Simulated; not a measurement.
# Be20Pd3Au (Au on 25 % of the Pd sites, one arrangement): spectral function in the small cell's zone

How much of the parent's band structure survives the second element in Be20Pd3Au (Au on 25 % of the Pd sites, one arrangement)? Spin–orbit coupling is left out of the bands unless a step names it.

Program: an electronic-structure code. Level of theory: DFT, r2SCAN, plane-wave PAW, default files, scalar-relativistic. Results are calculated unless marked as measured.

Most raw output is cut from this account.

The structure was built from a prototype and need not be the compound's stable phase.

### 1. The structure

It takes space group P-43m (No. 215, cubic). Conventional cell: a = 6.006 Å, b = 6.006 Å, c = 6.006 Å, α = 90.00°, β = 90.00°, γ = 90.00°. Nearest to Pd lie 16 Be at 2.49 to 2.60 Å. Nearest to Au lie 16 Be at 2.49 to 2.60 Å. Nearest to Be lie 9 Be at 2.12 to 2.49 Å and 2 Pd at 2.49 Å and 1 Au at 2.49 Å. Nearest to Be lie 9 Be at 2.12 to 2.49 Å and 3 Pd at 2.49 Å. Nearest to Be lie 12 Be at 2.49 Å and 3 Pd at 2.60 Å and 1 Au at 2.60 Å. It derives from Be5Pd. How the cell was made: substitutional alloy; site: Pd; solute: Au; fraction 0.25; sites picked by the rule 'random', which a small cell need not show; lattice typed at the start. Farther neighbours are not listed.

### 2. Relaxing the atoms

Atoms near a foreign or missing neighbour move off the ideal sites, so they are relaxed first.

Input file input.yaml:

```yaml
crystal:
  lattice:
    - [6.0061249545, 0.0, 0.0]
    - [0.0, 6.0061249545, 0.0]
    - [0.0, 0.0, 6.0061249545]
  atoms:
    - { symbol: Pd, position: [0.0, 0.0, 0.0] }
    - { symbol: Au, position: [0.5, 0.5, 0.0] }
    - { symbol: Pd, position: [0.5, 0.0, 0.5] }
    - { symbol: Pd, position: [0.0, 0.5, 0.5] }
    - { symbol: Be, position: [0.37538555, 0.37538555, 0.37538555] }
    - { symbol: Be, position: [0.87538555, 0.87538555, 0.37538555] }
    - { symbol: Be, position: [0.87538555, 0.37538555, 0.87538555] }
    - { symbol: Be, position: [0.37538555, 0.87538555, 0.87538555] }
    - { symbol: Be, position: [0.37538555, 0.62461445, 0.62461445] }
    - { symbol: Be, position: [0.87538555, 0.12461445, 0.62461445] }
    - { symbol: Be, position: [0.87538555, 0.62461445, 0.12461445] }
    - { symbol: Be, position: [0.37538555, 0.12461445, 0.12461445] }
    - { symbol: Be, position: [0.62461445, 0.62461445, 0.37538555] }
    - { symbol: Be, position: [0.12461445, 0.12461445, 0.37538555] }
    - { symbol: Be, position: [0.12461445, 0.62461445, 0.87538555] }
    - { symbol: Be, position: [0.62461445, 0.12461445, 0.87538555] }
    - { symbol: Be, position: [0.62461445, 0.37538555, 0.62461445] }
    - { symbol: Be, position: [0.12461445, 0.87538555, 0.62461445] }
    - { symbol: Be, position: [0.12461445, 0.37538555, 0.12461445] }
    - { symbol: Be, position: [0.62461445, 0.87538555, 0.12461445] }
    - { symbol: Be, position: [0.75, 0.75, 0.75] }
    - { symbol: Be, position: [0.25, 0.25, 0.75] }
    - { symbol: Be, position: [0.25, 0.75, 0.25] }
    - { symbol: Be, position: [0.75, 0.25, 0.25] }
kpoints:
  mp_grid: { grid: [6, 6, 6] }
scf:
  occupations: { method: fermi_dirac, width: 0.05 }
  n_extra_bands: 25
hamiltonian:
  xc: r2scan
  pseudopotentials: { kind: paw }
output:
  forces: true
relax:
  f_tol: 0.04
  max_steps: 40
```

Command:

```
> dft run input.yaml --threads 4 --pin off --max-ram 12288MiB --backend cpu --events-out ev --progress --plain --runs-dir out
```

It took 22 s on 4 threads of Intel Xeon Platinum 8488C (Sapphire Rapids), shared host; peak memory 1.3 GiB; 82 s of CPU time.

Step by step:

| step | energy less that of the first step (eV) | largest force component (eV/Å) |
| --- | --- | --- |
| 1 | 0.0000 | 0.2314 |
| 2 | -0.0855 | 0.0394 |
| 3 | -0.0855 | 0.0395 |

Forces are held to the 24 operations that the run works with; a distortion that breaks them can't arise in this run.

The atoms that moved most (Å):

| atom | dx | dy | dz | length |
| --- | --- | --- | --- | --- |
| Be21 | 0.027 | 0.027 | -0.027 | 0.046 |
| Be22 | -0.027 | -0.027 | -0.027 | 0.046 |
| Be23 | -0.027 | 0.027 | 0.027 | 0.046 |
| Be24 | 0.027 | -0.027 | 0.027 | 0.046 |
| Be7 | 0.016 | -0.011 | -0.011 | 0.022 |
| Be8 | -0.011 | 0.016 | -0.011 | 0.022 |
| Be16 | 0.011 | -0.016 | -0.011 | 0.022 |
| Be15 | -0.016 | 0.011 | -0.011 | 0.022 |

Numbers from this step:

| Item | Value |
| --- | --- |
| free energy | -35994.0410 eV |
| energy at zero smearing | -35994.0273 eV |
| smearing term TS | 0.02736 eV |
| Fermi energy | 11.83 eV |
| symmetry operations | 24 |

The relaxation ends 3.6 meV an atom lower, with a largest force component of 0.039 eV/Å.

### 3. Unfolding onto the small cell

The supercell folds the bands of 4 small cells together. Projecting each state on the small cell's wave vectors undoes that and gives the initial-state part of what angle-resolved photoemission maps, without matrix elements.

Input file input.yaml:

```yaml
crystal:
  lattice:
    - [6.0061249545, 0.0, 0.0]
    - [0.0, 6.0061249545, 0.0]
    - [0.0, 0.0, 6.0061249545]
  atoms:
    - { symbol: Pd, position: [0.0, 0.0, 0.0] }
    - { symbol: Au, position: [0.5, 0.5, 0.0] }
    - { symbol: Pd, position: [0.5, 0.0, 0.5] }
    - { symbol: Pd, position: [0.0, 0.5, 0.5] }
    - { symbol: Be, position: [0.3735989795, 0.3735989795, 0.3779707979] }
    - { symbol: Be, position: [0.8754122878, 0.8754122878, 0.3754122878] }
    - { symbol: Be, position: [0.8779707979, 0.3735989795, 0.8735989795] }
    - { symbol: Be, position: [0.3735989795, 0.8779707979, 0.8735989795] }
    - { symbol: Be, position: [0.3735989795, 0.6264010205, 0.6220292021] }
    - { symbol: Be, position: [0.8754122878, 0.1245877122, 0.6245877122] }
    - { symbol: Be, position: [0.8779707979, 0.6264010205, 0.1264010205] }
    - { symbol: Be, position: [0.3735989795, 0.1220292021, 0.1264010205] }
    - { symbol: Be, position: [0.6264010205, 0.6264010205, 0.3779707979] }
    - { symbol: Be, position: [0.1245877122, 0.1245877122, 0.3754122878] }
    - { symbol: Be, position: [0.1220292021, 0.6264010205, 0.8735989795] }
    - { symbol: Be, position: [0.6264010205, 0.1220292021, 0.8735989795] }
    - { symbol: Be, position: [0.6264010205, 0.3735989795, 0.6220292021] }
    - { symbol: Be, position: [0.1245877122, 0.8754122878, 0.6245877122] }
    - { symbol: Be, position: [0.1220292021, 0.3735989795, 0.1264010205] }
    - { symbol: Be, position: [0.6264010205, 0.8779707979, 0.1264010205] }
    - { symbol: Be, position: [0.7544423917, 0.7544423917, 0.7455576083] }
    - { symbol: Be, position: [0.2455576083, 0.2455576083, 0.7455576083] }
    - { symbol: Be, position: [0.2455576083, 0.7544423917, 0.2544423917] }
    - { symbol: Be, position: [0.7544423917, 0.2455576083, 0.2544423917] }
kpoints:
  mp_grid: { grid: [6, 6, 6] }
scf:
  occupations: { method: fermi_dirac, width: 0.05 }
  n_extra_bands: 25
hamiltonian:
  xc: r2scan
  pseudopotentials: { kind: paw }
output:
  forces: true
  stress: true
  efg: { contact_densities: true }
  dos:
    projected:
      site_lists:
        Pd1: [0, 2, 3]
        Au2: [1]
        Be5: [4, 6, 7, 8, 10, 11, 12, 14, 15, 16, 18, 19]
        Be6: [5, 9, 13, 17]
        Be21: [20, 21, 22, 23]
    de: 0.05
    e_range: [-30, 12]
    method: { smearing: { sigma: 0.1, scheme: gaussian } }
  eigenstates:
    kpoints:
      - [0.0, 0.0, 0.0]
      - [0.0, 0.0, -0.1]
      - [0.0, 0.0, -0.2]
      - [0.0, 0.0, -0.3]
      - [0.0, 0.0, -0.4]
      - [0.0, 0.0, -0.5]
      # [... 32 more points ...]
      - [0.25, 0.0, 0.0]
      - [0.125, 0.0, 0.0]
    e_range: [-9.0, 4.0]
    unfold: { supercell_matrix: [[-1, 1, 1], [1, -1, 1], [1, 1, -1]] }
```

Elapsed: 34 s, on 4 threads; peak memory 1.6 GiB.

Numbers from this step:

| Item | Value |
| --- | --- |
| pressure | -0.1154 GPa |
| zero of energy | Fermi level |
| share of occupied states in no projected shell | 0.2011 of the occupied states in the window |
| DOS at the Fermi level | 3.387 states/eV/cell |

A(k,E), total over k along the path and E. Zero: Fermi level.

Ten even steps from '_' (0.01 eV⁻¹) to '@' (4.33 eV⁻¹), each cell a mean:
```
--**________________....::::::::----::__....::::..::==::____
@@--__________________....::::--##@@##--::....__..::________
....__________________::--..........::++--....::::__________
__..__________________..::..__..______..--==++==::__________
____..________________..__::::..__________________::________
____..____________..::______..______________________..______
..____::..______....________::::......______________..::____
%%++..__..::::::::________......++##**==..__________::::::::
..--==..__________________..__::--..::::++::______......____
____----__________....__::____--____......==++--..::____::__
______++..__::::::..::==::..==________::____..--::______..::
______..##--..______..::::==::__________::::..::==..________
____..::==++..__..----..::..______________..::..::--::::..__
----::....==++++**======::::------------..____....::==--====
::::....::==%%@@++==--::----::::::::....--++++++====**####@@
------::--==============------------====++========--------==
..::--==--::....::::----======--....::::::::------::....::..
%%##**++--::::::::::........--++##%%##++--........::::::--::
......::::..____........::==--::......::::::::::::::::::..__
........::==--------------::............::........::====----
__________..::----====--::..______________::______::++==----
____________..::::--::::____________________::--====..::::::
```
Columns: k along the path (Å⁻¹) from 0 to 4.69 (not evenly spaced); rows upwards: E (eV) from -8.7 to 3.7.

Peaks of A(k,E) at the labelled points: for each region the eleven nearest the zero at most, each over 6 % of that point's highest, and the highest may be left out; weight and spread sum the levels within three half widths or 0.3 eV, so near peaks share levels. Peaks of the spectral function, the first 40 of 59 rows:

| point | weight on | E (eV) | A (1/eV) | weight near the peak | rms spread of levels (eV) |
| --- | --- | --- | --- | --- | --- |
| Γ | total | -7.36 | 0.931 | 0.477 | 0.177 |
| Γ | total | -6.2 | 6.267 | 2.942 | 0.009 |
| Γ | total | -4.84 | 3.274 | 1.541 | 0.039 |
| Γ | total | -3.92 | 2.231 | 0.993 | 0.005 |
| Γ | total | -0.38 | 5.534 | 2.992 | 0.078 |
| Γ | total | 3.04 | 7.852 | 3.973 | 0.044 |
| X | total | -8.68 | 1.964 | 0.984 | 0.055 |
| X | total | -7.78 | 2.352 | 1.841 | 0.211 |
| X | total | -7.36 | 2.175 | 1.841 | 0.211 |
| X | total | -6.18 | 1.617 | 0.686 | 0.01 |
| X | total | -5.32 | 1.197 | 1.158 | 0.207 |
| X | total | -4.86 | 3.241 | 2.153 | 0.175 |
| X | total | -4.36 | 5.883 | 3.997 | 0.136 |
| X | total | -2.4 | 1.972 | 0.993 | 0.053 |
| X | total | -0.56 | 1.882 | 1.003 | 0.078 |
| U | total | -7.3 | 1.652 | 1.246 | 0.181 |
| U | total | -6.58 | 0.995 | 0.454 | 0.128 |
| U | total | -6.32 | 0.766 | 0.716 | 0.275 |
| U | total | -5.76 | 1.537 | 1.053 | 0.213 |
| U | total | -5.16 | 2.066 | 1.797 | 0.256 |
| U | total | -4.72 | 1.987 | 1.598 | 0.218 |
| U | total | -4.22 | 2.352 | 1.725 | 0.187 |
| U | total | -3.9 | 2.275 | 1.782 | 0.201 |
| U | total | -3.24 | 1.873 | 1.13 | 0.163 |
| U | total | -1.94 | 1.946 | 0.999 | 0.059 |
| U | total | 0.58 | 2.124 | 0.99 | 0 |
| K | total | -7.3 | 1.652 | 1.246 | 0.181 |
| K | total | -6.58 | 0.995 | 0.454 | 0.128 |
| K | total | -6.32 | 0.766 | 0.716 | 0.275 |
| K | total | -5.76 | 1.537 | 1.053 | 0.213 |
| K | total | -5.16 | 2.066 | 1.797 | 0.256 |
| K | total | -4.72 | 1.987 | 1.598 | 0.218 |
| K | total | -4.22 | 2.352 | 1.725 | 0.187 |
| K | total | -3.9 | 2.275 | 1.782 | 0.201 |
| K | total | -3.24 | 1.873 | 1.13 | 0.163 |
| K | total | -1.94 | 1.946 | 0.999 | 0.059 |
| K | total | 0.58 | 2.124 | 0.99 | 0 |
| L | total | -8.6 | 2.145 | 1 | 0.011 |
| L | total | -7.1 | 1.28 | 0.5 | 0 |
| L | total | -6.62 | 1.789 | 0.75 | 0 |

The DOS has structure finer than the step of the table below, so its rows give means over 1 eV, whole bins alone (the curve runs from -13.3 to 7.42 eV). Peaks (eV: height): total -7.2: 16.0, -4.9: 19.5, -4.4: 20.3, -3.0: 14.3; Pd 4d -6.0: 6.36, -4.9: 15.3, -4.4: 16.1; Be 2s -8.3: 4.18, -7.9: 4.61, -7.2: 5.32, -3.0: 4.84; Be 2p* -1.8: 5.60, 3.7: 6.63, 5.3: 5.42, 6.4: 9.27; Au 5d -7.6: 4.77, -7.2: 7.89, -6.6: 5.34, -6.0: 2.72.

* holds the states left over by the projection beside any projected weight of its own, shared among the starred shells. DOS against E, zero at the Fermi level; means over each step; 7 of 9 lines; values in states/eV/cell:

| E (eV) | total | Pd 4d | Be 2s | Be 2p* | Au 5d | Pd 5p* | Au 6s |
| --- | --- | --- | --- | --- | --- | --- | --- |
| -12 | 0.0373 | 0 | 0.0320 | 3.1e-4 | 0 | 6.2e-5 | 0.00412 |
| -11 | 1.36 | 0.00515 | 1.11 | 0.0150 | 0.00165 | 0.00518 | 0.202 |
| -10 | 2.25 | 0.0395 | 1.88 | 0.0412 | 0.0218 | 0.0134 | 0.228 |
| -9 | 3.58 | 0.183 | 2.87 | 0.101 | 0.224 | 0.0259 | 0.136 |
| -8 | 6.95 | 0.606 | 3.91 | 0.221 | 2.02 | 0.0504 | 0.130 |
| -7 | 9.56 | 1.78 | 3.28 | 0.455 | 3.88 | 0.0764 | 0.0531 |
| -6 | 9.70 | 4.35 | 2.35 | 0.743 | 1.87 | 0.117 | 0.224 |
| -5 | 15.0 | 10.4 | 1.88 | 1.21 | 0.989 | 0.186 | 0.263 |
| -4 | 10.7 | 6.43 | 2.04 | 1.61 | 0.210 | 0.247 | 0.0727 |
| -3 | 9.39 | 3.11 | 3.07 | 2.41 | 0.270 | 0.365 | 0.0492 |
| -2 | 7.25 | 1.01 | 1.60 | 3.72 | 0.110 | 0.559 | 0.0673 |
| -1 | 3.51 | 0.285 | 0.480 | 2.23 | 0.0430 | 0.335 | 0.0265 |
| 0 | 2.84 | 0.397 | 0.710 | 1.39 | 0.0607 | 0.208 | 0.0123 |
| 1 | 3.48 | 0.291 | 0.524 | 2.17 | 0.0498 | 0.325 | 0.0141 |
| 2 | 3.22 | 0.212 | 0.766 | 1.83 | 0.0436 | 0.274 | 0.0124 |
| 3 | 5.20 | 0.175 | 1.50 | 2.83 | 0.0334 | 0.425 | 0.0937 |
| 4 | 7.86 | 0.211 | 1.66 | 4.89 | 0.0448 | 0.734 | 0.0674 |
| 5 | 6.57 | 0.146 | 2.07 | 3.53 | 0.0382 | 0.530 | 0.0866 |
| 6 | 7.88 | 0.107 | 1.58 | 5.10 | 0.0282 | 0.766 | 0.0416 |

Sums over each group's atoms; a table of it gives point samples, which can step over narrow peaks. The DOS of the group by E, zero at the Fermi level; values in states/eV:

| E (eV) | Pd1: Pd 4d | Be5: Be 2s | Au2: Au 5d | Be6: Be 2s | Be21: Be 2s | Au2: Au 6s | Pd1: Pd 5s |
| --- | --- | --- | --- | --- | --- | --- | --- |
| -12 | 0 | 4.8e-5 | 0 | 1.2e-5 | 1.4e-5 | 9.3e-6 | 1.9e-6 |
| -11 | 0.00405 | 0.967 | 0.00139 | 0.200 | 0.279 | 0.233 | 0.0260 |
| -10 | 0.0354 | 0.947 | 0.0167 | 0.453 | 0.330 | 0.186 | 0.0247 |
| -9 | 0.204 | 2.17 | 0.217 | 0.657 | 0.495 | 0.168 | 0.0313 |
| -8 | 0.481 | 2.23 | 1.40 | 0.643 | 0.472 | 0.128 | 0.00642 |
| -7 | 1.04 | 1.05 | 3.45 | 0.251 | 0.750 | 0.0107 | 0.00122 |
| -6 | 5.34 | 1.68 | 2.34 | 0.321 | 0.558 | 0.129 | 0.00181 |
| -5 | 12.0 | 1.33 | 1.11 | 0.163 | 0.128 | 0.370 | 0.00146 |
| -4 | 3.71 | 1.21 | 0.158 | 0.503 | 0.126 | 0.0893 | 4.5e-4 |
| -3 | 3.87 | 2.65 | 0.386 | 0.766 | 0.736 | 0.0584 | 0.00179 |
| -2 | 0.932 | 0.829 | 0.103 | 0.316 | 0.235 | 0.0854 | 0.00119 |
| -1 | 0.169 | 0.171 | 0.0269 | 0.0597 | 0.0513 | 0.0165 | 1.9e-4 |
| 0 | 0.504 | 0.291 | 0.0761 | 0.0846 | 0.551 | 0.0134 | 1.8e-4 |
| 1 | 0.339 | 0.262 | 0.0594 | 0.0815 | 0.249 | 0.0175 | 2.2e-4 |
| 2 | 0.227 | 0.650 | 0.0445 | 0.201 | 0.0418 | 0.00957 | 8.1e-5 |
| 3 | 0.189 | 0.712 | 0.0340 | 0.219 | 0.607 | 0.0680 | 9.6e-5 |
| 4 | 0.212 | 0.913 | 0.0477 | 0.294 | 0.537 | 0.0586 | 4.0e-4 |
| 5 | 0.167 | 1.48 | 0.0428 | 0.506 | 0.274 | 0.119 | 3.6e-4 |
| 6 | 0.107 | 0.975 | 0.0267 | 0.316 | 0.266 | 0.0272 | 2.6e-4 |
| 7 | 0.0552 | 0.525 | 0.0151 | 0.140 | 0.380 | 0.0213 | 4.5e-4 |

This run's widths, added to any smearing of the DOS itself: Gaussian 0.45 eV, Lorentzian 0.05 eV plus 0.08 an eV of depth. Intensity against binding energy, zero at the Fermi level; values in % of the maximum within 13 eV:

| binding energy (eV) | 21.2 eV | 60 eV | 150 eV | 1486.7 eV | 8047.8 eV |
| --- | --- | --- | --- | --- | --- |
| -1 | 1.13 | 0.844 | 1.27 | 0.817 | 0.757 |
| 0 | 9.55 | 4.83 | 9.63 | 4.13 | 3.42 |
| 1 | 14.7 | 5.94 | 11.5 | 5.05 | 4.58 |
| 2 | 35.1 | 17.1 | 33.1 | 14.5 | 11.4 |
| 3 | 58.2 | 40.4 | 64.4 | 36.4 | 23.8 |
| 4 | 67.7 | 60.0 | 64.0 | 57.6 | 32.4 |
| 5 | 98.3 | 97.6 | 92.0 | 97.9 | 66.8 |
| 6 | 68.5 | 63.5 | 85.1 | 66.4 | 73.9 |
| 7 | 59.3 | 52.5 | 94.6 | 58.3 | 95.1 |
| 8 | 42.7 | 31.2 | 74.7 | 32.4 | 56.5 |
| 9 | 23.2 | 12.3 | 42.4 | 10.1 | 16.7 |
| 10 | 13.4 | 5.93 | 25.6 | 4.15 | 7.69 |
| 11 | 7.04 | 3.22 | 14.8 | 2.21 | 4.61 |
| 12 | - | 1.41 | 5.00 | 1.14 | 1.93 |
| 13 | - | 0.816 | 2.26 | 0.735 | 1.10 |

Maxima picked by a test of local sharpness, so broad peaks and shoulders can be missing; peaks within 0.45 eV of a curve's cut are left out. Valence peaks, by row:

| photon energy (eV) | binding energy (eV) | height (% of the maximum within 13 eV) | main shell | its share (%) |
| --- | --- | --- | --- | --- |
| 21.2 | 7.2 | 60.13 | Au 5d | 43.33 |
| 21.2 | 4.85 | 100 | Pd 4d | 77.08 |
| 21.2 | 3.05 | 58.43 | Pd 4d | 47.47 |
| 21.2 | 0.3 | 14.64 | Be 2p* | 37.22 |
| 60 | 4.85 | 100 | Pd 4d | 87.31 |
| 60 | 0.3 | 6.913 | Pd 4d | 63.83 |
| 150 | 7.3 | 100 | Au 5d | 49.77 |
| 150 | 5.1 | 92.36 | Pd 4d | 51.13 |
| 150 | 3.05 | 64.86 | Be 2s | 60.34 |
| 150 | 0.25 | 13.77 | Be 2s | 64.57 |
| 1487 | 7.15 | 58.71 | Au 5d | 73.19 |
| 1487 | 4.85 | 100 | Pd 4d | 86.71 |
| 1487 | 0.3 | 5.879 | Pd 4d | 74.54 |
| 8048 | 7.25 | 100 | Au 5d | 92.67 |
| 8048 | 0.3 | 4.907 | Au 5d | 48.05 |

Shapes are the site's partial DOS without matrix elements, which overweights lines from ligand s bands. Intensity against emission energy less the core level's binding energy, zero at the Fermi level; read off at these points; values in % of the unpolarised maximum:

| emission energy less the core level's binding energy (eV) | Pd L-beta2 | Au L-beta5 |
| --- | --- | --- |
| -13.00 | 4.01 | 21.6 |
| -12.50 | 4.60 | 24.7 |
| -12.00 | 5.33 | 28.5 |
| -11.50 | 6.25 | 33.1 |
| -11.00 | 7.44 | 38.7 |
| -10.50 | 8.99 | 45.3 |
| -10.00 | 11.0 | 53.1 |
| -9.50 | 13.8 | 62.0 |
| -9.00 | 17.4 | 71.7 |
| -8.50 | 22.3 | 81.4 |
| -8.00 | 28.7 | 90.1 |
| -7.50 | 37.1 | 96.5 |
| -7.00 | 47.8 | 99.7 |
| -6.78 | 53.3 | 100.0 |
| -6.50 | 60.9 | 99.3 |
| -6.00 | 75.6 | 95.5 |
| -5.50 | 89.7 | 89.2 |
| -5.00 | 98.8 | 81.2 |
| -4.78 | 100.0 | 77.5 |
| -4.50 | 98.3 | 72.7 |
| -4.00 | 88.5 | 64.2 |
| -3.50 | 74.7 | 56.4 |
| -3.00 | 61.3 | 49.2 |
| -2.50 | 48.8 | 42.9 |
| -2.00 | 38.1 | 37.4 |
| -1.50 | 29.4 | 32.5 |
| -1.00 | 22.8 | 28.4 |
| -0.50 | 17.9 | 24.8 |
| 0.00 | 14.2 | 21.7 |
| 0.50 | 11.2 | 19.1 |
| 1.00 | 8.93 | 16.8 |

Sums over each group's atoms; left-over states aren't shared out by site. Site centres, by row:

| group | element | shell | occupied states | centre of occupied part (eV) | centre up to the window's top (eV) |
| --- | --- | --- | --- | --- | --- |
| Pd1 | Pd | 5s | 0.08551 | -9.211 | -8.903 |
| Pd1 | Pd | 4d | 28.49 | -4.756 | -4.41 |
| Au2 | Au | 6s | 1.463 | -7.129 | -4.991 |
| Au2 | Au | 5d | 9.677 | -6.579 | -6.305 |
| Be5 | Be | 2s | 15.34 | -6.267 | -3.545 |
| Be6 | Be | 2s | 5.095 | -6.293 | -3.59 |
| Be21 | Be | 2s | 4.472 | -6.275 | -2.711 |

Window up to 7.4 eV. Shell moments, by row:

| element | shell | occupied states an atom | centre of occupied part (eV) | rms width of occupied part (eV) | centre up to the window's top (eV) | rms width up to the window's top (eV) |
| --- | --- | --- | --- | --- | --- | --- |
| Au | 6s | 1.463 | -7.129 | 2.811 | -4.991 | 5.133 |
| Au | 6p* | 0.7025 | -3.122 | 2.104 | 1.849 | 4.173 |
| Au | 5d | 9.677 | -6.579 | 1.379 | -6.305 | 2.137 |
| Be | 2s | 1.245 | -6.274 | 2.75 | -3.386 | 5.334 |
| Pd | 5p* | 0.7013 | -3.108 | 2.088 | 1.857 | 4.164 |
| Pd | 4d | 9.495 | -4.756 | 1.379 | -4.41 | 2.122 |
| Be | 2p* | 0.6787 | -2.97 | 1.936 | 1.959 | 4.065 |

Shapes are the site's partial DOS without matrix elements, which overweights lines from ligand s bands. Emission peaks, by row:

| line | energy (eV) | height (%) |
| --- | --- | --- |
| Pd L-beta2 | -4.75 | 100 |
| Au L-beta5 | -6.8 | 100 |

(Part 1 of 2 ends here.)

[Logs are printed without paths, hosts, clocks, repeated set-up lines and the standing remarks that a program may print on its own settings, such as how far it seeks lower states.]

[Hosts, paths, dates, database ids (printed as entryN), source tags and the programs' standing remarks are cut or masked in the printed files.]

[Maps of the electrostatic potential energy from the program leave out the sawtooth potential of an applied field or a dipole correction, so their vacuum need not be flat; work functions include it.]
